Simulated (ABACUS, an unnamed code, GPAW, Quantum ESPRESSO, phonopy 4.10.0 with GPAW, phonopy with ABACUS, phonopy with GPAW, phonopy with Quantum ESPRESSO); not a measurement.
# LiMgBr3 (Pm-3m): zone-centre modes from displaced atoms, part 3 of 3

Aim: the zone-centre modes of LiMgBr3 (Pm-3m) from the forces on displaced atoms, in more than one program.

Quantum ESPRESSO 7.5; DFT LDA, plane waves, GBRV ultrasoft pseudopotentials (first level; the others are named where they enter).

So far, highest optical zone-centre mode (no LO-TO term) (cm⁻¹): step 5 (from forces to phonons, Quantum ESPRESSO LDA (own cell)) 257; step 8 (from forces to phonons, ABACUS LDA (own cell)) 257.

The structure was built from a prototype and need not be the compound's stable phase.

**11. From forces to phonons, GPAW LDA dzp**

Level of this step: DFT LDA, scalar-relativistic, numerical atomic orbitals (dzp), GPAW PAW setups (phonopy 4.10.0 with GPAW).

phonons.py

```python
import numpy as np
import phonopy

ph = phonopy.load('phonopy_disp.yaml', produce_fc=False, is_nac=False)
f = np.load('forces.npy')
ph.forces = f - f.mean(axis=1, keepdims=True)
ph.produce_force_constants()
ph.symmetrize_force_constants()
ph.run_qpoints([[0, 0, 0]])
print('THz', np.round(ph.qpoints.frequencies[0], 3))
ph.set_irreps([0, 0, 0], degeneracy_tolerance=0.05)
ph.show_irreps()
```

Command:

```bash
> python phonons.py
```

The log of the run:

```text
THz [-4.858 -4.858 -4.858 -0.548 -0.548 -0.548 -0.     0.     0.     1.88
  1.88   1.88   8.47   8.47   8.47 ]

-------------------------------
  Irreducible representations
-------------------------------
q-point: [0. 0. 0.]
Point group: m-3m
Point group at q-point: m-3m

Original rotation matrices:

     1         2         3         4         5         6
 --------  --------  --------  --------  --------  --------
  1  0  0  -1  0  0   0 -1  0   0  1  0  -1  0  0   1  0  0
  0  1  0   0 -1  0   1  0  0  -1  0  0   0 -1  0   0  1  0
  0  0  1   0  0 -1   0  0  1   0  0 -1   0  0  1   0  0 -1

     7         8         9        10        11        12
 --------  --------  --------  --------  --------  --------
[...]
13        14        15        16        17        18
 --------  --------  --------  --------  --------  --------
[...]
37        38        39        40        41        42
[...]
43        44        45        46        47        48
[...]
Transformation matrix:

 1.000  0.000  0.000
 0.000  1.000  0.000
[...]
C2        sgd       C3        S6        C4        S4
[...]
C3        S6        C2        sgd       C3        S6
[...]
C4        S4        C3        S6        C4        S4
[...]
C3        S6        C2        sgd       C3        S6
 --------  --------  --------  --------  --------  --------
[...]
C2        sgd       C3        S6        C4        S4
 --------  --------  --------  --------  --------  --------
[...]
0  0 -1   0  0  1   0  0 -1   0  0  1   0  0 -1   0  0  1
  0 -1  0   0  1  0  -1  0  0   1  0  0   0  1  0   0 -1  0

Character table:

  1 (  -4.858): T1u
    ( 3,   0.0) ( 3, 180.0) ( 1,   0.0) ( 1, 180.0) ( 1, 180.0) ( 1,   0.0)
    ( 1,   0.0) ( 1, 180.0) ( 1, 180.0) ( 1,   0.0) ( 1, 180.0) ( 1,   0.0)
    ( 1, 180.0) ( 1,   0.0) ( 1, 180.0) ( 1,   0.0) ( 0,   0.0) ( 0,   0.0)
[...]
4 (  -0.548): T2u
[...]
7 (  -0.000): T1u
[...]
10 (   1.880): T1u
[...]
13 (   8.470): T1u
[...]
( 0,   0.0) ( 0,   0.0) ( 1, 180.0) ( 1,   0.0) ( 0,   0.0) ( 0,   0.0)
    ( 1, 180.0) ( 1,   0.0) ( 0,   0.0) ( 0,   0.0) ( 1,   0.0) ( 1, 180.0)
```

Worked out from the results:

* highest optical zone-centre mode (no LO-TO term): 282.5 cm⁻¹
* lowest optical zone-centre mode: -162.0 cm⁻¹

No LO-TO term; unit eigenvectors of the mass-weighted matrix. Modes at Γ, with each element's share of the kinetic energy (negative means imaginary):

```
mode  frequency (cm⁻¹)  symmetry  Li %  Mg %  Br %
   1            -162.0       T1u    93     0     6
   2            -162.0       T1u    93     0     6
   3            -162.0       T1u    93     0     6
   4             -18.3       T2u     0     0   100
   5             -18.3       T2u     0     0   100
   6             -18.3       T2u     0     0   100
   7               0.0       T1u     3     9    88
   8               0.0       T1u     3     9    88
   9               0.0       T1u     3     9    88
  10              62.7       T1u     4    29    67
  11              62.7       T1u     4    29    67
  12              62.7       T1u     4    29    67
  13             282.5       T1u     0    62    38
  14             282.5       T1u     0    62    38
  15             282.5       T1u     0    62    38
```

Displacements in mode 3 (-162.0 cm⁻¹), the largest set to 1:
```
Li1  0.00  0.38  1.00
Mg2  0.00  0.01  0.04
Br3  0.00 -0.02  0.01
Br4  0.00  0.00 -0.05
Br5  0.00 -0.02 -0.05
```

Displacements in mode 15 (282.5 cm⁻¹), the largest set to 1:
```
Li1 -0.01  0.00  0.00
Mg2  1.00  0.00  0.00
Br3  0.06  0.00  0.00
Br4  0.06  0.00  0.00
Br5 -0.42  0.00  0.00
```

The highest optical mode goes from 257 cm⁻¹ in the first level to 283 cm⁻¹ in the same cell.

**12. The two compared: Quantum ESPRESSO LDA GBRV ultrasoft 45 (own cell) and GPAW LDA dzp**

Worked out from the results:

```
root-mean-square difference : 18.38 cm⁻¹
largest difference          : 25.71 cm⁻¹
```

Optical modes, paired by symmetry label. Frequencies side by side, by row:

```
q (reciprocal lattice)  mode  Quantum ESPRESSO LDA GBRV ultrasoft 45 (own cell) (cm⁻¹)  GPAW LDA dzp (cm⁻¹)
                 0 0 0     1                                                    -179.2                 -162
                 0 0 0     2                                                    -179.2                 -162
                 0 0 0     3                                                    -179.2                 -162
                 0 0 0     4                                                    -17.49               -18.29
                 0 0 0     5                                                    -17.49               -18.29
                 0 0 0     6                                                    -17.49               -18.29
                 0 0 0    10                                                     82.58                62.72
                 0 0 0    11                                                     82.58                62.72
                 0 0 0    12                                                     82.58                62.72
                 0 0 0    13                                                     256.8                282.5
                 0 0 0    14                                                     256.8                282.5
                 0 0 0    15                                                     256.8                282.5
```

The largest difference on the solved modes is 25.7 cm⁻¹, 10 % of the first level's highest frequency, on a mode that goes from 257 to 283 cm⁻¹.

**13. All levels side by side**

Results are set side by side.

Optical modes at the zone centre, no LO-TO term. Levels:

```
                                            level  volume (Å³/atom)  highest (cm⁻¹)  median (cm⁻¹)  lowest optical (cm⁻¹)  imaginary modes
Quantum ESPRESSO LDA GBRV ultrasoft 45 (own cell)             27.14           256.8           32.5                 -179.2                6
              ABACUS LDA PseudoDojo 76 (own cell)             27.15           257.4           32.9                 -179.2                6
                                     GPAW LDA dzp             27.14           282.5           22.2                   -162                6
```

The highest mode spans 256.8 to 282.5 cm⁻¹ over the rows.

**14. Results**

* space group after relaxation: Pm-3m
* highest and lowest optical mode, Quantum ESPRESSO LDA GBRV ultrasoft 45 (own cell): 257 and -179 cm⁻¹
* highest and lowest optical mode, ABACUS LDA PseudoDojo 76 (own cell): 257 and -179 cm⁻¹
* highest and lowest optical mode, GPAW LDA dzp: 282 and -162 cm⁻¹
* highest optical zone-centre mode (no LO-TO term) (first level): 256.8 cm⁻¹

With Quantum ESPRESSO LDA the optical modes of LiMgBr3 at the zone centre run from 179i to 257 cm⁻¹, so the structure is a saddle point at this level. Without the LO-TO term the highest polar mode is the transverse one. In the first level's cell, GPAW LDA dzp misses Quantum ESPRESSO LDA GBRV ultrasoft 45 by 7.2 % of its highest frequency (root mean square). Each in its own relaxed cell, ABACUS LDA PseudoDojo 76 misses Quantum ESPRESSO LDA GBRV ultrasoft 45 by 0.22 % of its highest frequency (root mean square). ABACUS LDA PseudoDojo 76 (own cell) and GPAW LDA dzp stand 7.2 % apart by the same measure. Imaginary modes count as negative numbers here; near zero a small change of the force constants moves a frequency far, so these shares overstate differences in soft modes and another measure could rank the levels otherwise. Where modes are paired by rank, a crossing of modes can hide larger changes than these shares show. Every level has imaginary modes at the zone centre, so this structure is a saddle point. No LO-TO term was added to the displaced-cell results, so polar modes near Γ lack their splitting. These are harmonic frequencies at zero temperature: anharmonic shifts and linewidths and thermal expansion are left out. The unnamed code's run uses PAW files made for PBE under another functional. The structure is a hypothetical one, built on a prototype.

Measured cost (LDA, LiMgBr3, 5 atoms, k-mesh 4×4×4), on shared hosts:

| program | run | cutoff | basis | supercell | hardware | wall time |
| --- | --- | --- | --- | --- | --- | --- |
| unnamed code | SCF | 420 eV | – | – | 2 threads of Intel Xeon Platinum 8488C (Sapphire Rapids) | 0.89 s |

[Host names and launcher messages were left out of these logs when they were recorded.]

[Logs are printed without paths, hosts, clocks, repeated set-up lines and the standing remarks that a program may print on its own settings, such as how far it seeks lower states.]

[Hosts, paths, dates, database ids (printed as entryN), source tags and the programs' standing remarks are cut or masked in the printed files.]
